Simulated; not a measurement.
# Calculated records

```
! title: Simulated STM of Pt(311)
! method: plane-wave DFT, PBEsol, built-in PAW; Tersoff-Hamann images (and 5 further levels or steps)
! program: unnamed code
! settings of one run: cutoff 420 eV, 22×14×1 k-mesh, Fermi-Dirac occupations, smearing width 0.05 eV, surface Pt(311), biases (-0.2, -0.7, -1.5, 0.2, 0.7, 1.5) V, heights (3, 4.5) Å, PAW set soft 2
! cost: 7 runs, 62 min in all on 4 threads of Arm Neoverse V1, shared host (the runs of this entry)
! notes: The program’s warnings: xc potential rough in thin density. The in-plane cell was held at the value typed in, not relaxed. Spin-orbit coupling is left out, which matters for the bands of elements this heavy.
! work function: 5.62 eV
! filled states, sample bias -0.2 V, setpoint the mean density at 3 Å: corrugation 0.75 Å, highest over Pt
! filled states, sample bias -0.2 V, setpoint the mean density at 4.5 Å: corrugation 0.35 Å, highest over Pt
! filled states, sample bias -0.7 V, setpoint the mean density at 3 Å: corrugation 0.68 Å, highest over Pt
! filled states, sample bias -0.7 V, setpoint the mean density at 4.5 Å: corrugation 0.34 Å, highest over Pt
! filled states, sample bias -1.5 V, setpoint the mean density at 3 Å: corrugation 0.63 Å, highest over Pt
! filled states, sample bias -1.5 V, setpoint the mean density at 4.5 Å: corrugation 0.32 Å, highest over Pt
! empty states, sample bias +0.2 V, setpoint the mean density at 3 Å: corrugation 0.62 Å, highest over Pt
! empty states, sample bias +0.2 V, setpoint the mean density at 4.5 Å: corrugation 0.27 Å, highest over Pt
! empty states, sample bias +0.7 V, setpoint the mean density at 3 Å: corrugation 0.60 Å, highest over Pt
! empty states, sample bias +0.7 V, setpoint the mean density at 4.5 Å: corrugation 0.28 Å, highest over Pt
! empty states, sample bias +1.5 V, setpoint the mean density at 3 Å: corrugation 0.57 Å, highest over Pt
! empty states, sample bias +1.5 V, setpoint the mean density at 4.5 Å: corrugation 0.28 Å, highest over Pt
CELL_PARAMETERS angstrom
2.77186 0.00000 0.00000
-1.38593 4.59661 0.00000
0.00000 0.00000 25.27347
ATOMIC_POSITIONS crystal
Pt 0.81818 0.63636 0.33632
Pt 0.09091 0.18182 0.38309
Pt 0.36688 0.73476 0.42830
Pt 0.64095 0.28342 0.47625
Pt 0.91371 0.82978 0.52263
Pt 0.18665 0.37638 0.56778
Pt 0.47193 0.94728 0.62047
Pt 0.74550 0.49387 0.65625
```

[Logs are printed without paths, hosts, clocks, repeated set-up lines and the standing remarks that a program may print on its own settings, such as how far it seeks lower states.]

[Hosts, paths, dates, database ids (printed as entryN), source tags and the programs' standing remarks are cut or masked in the printed files.]
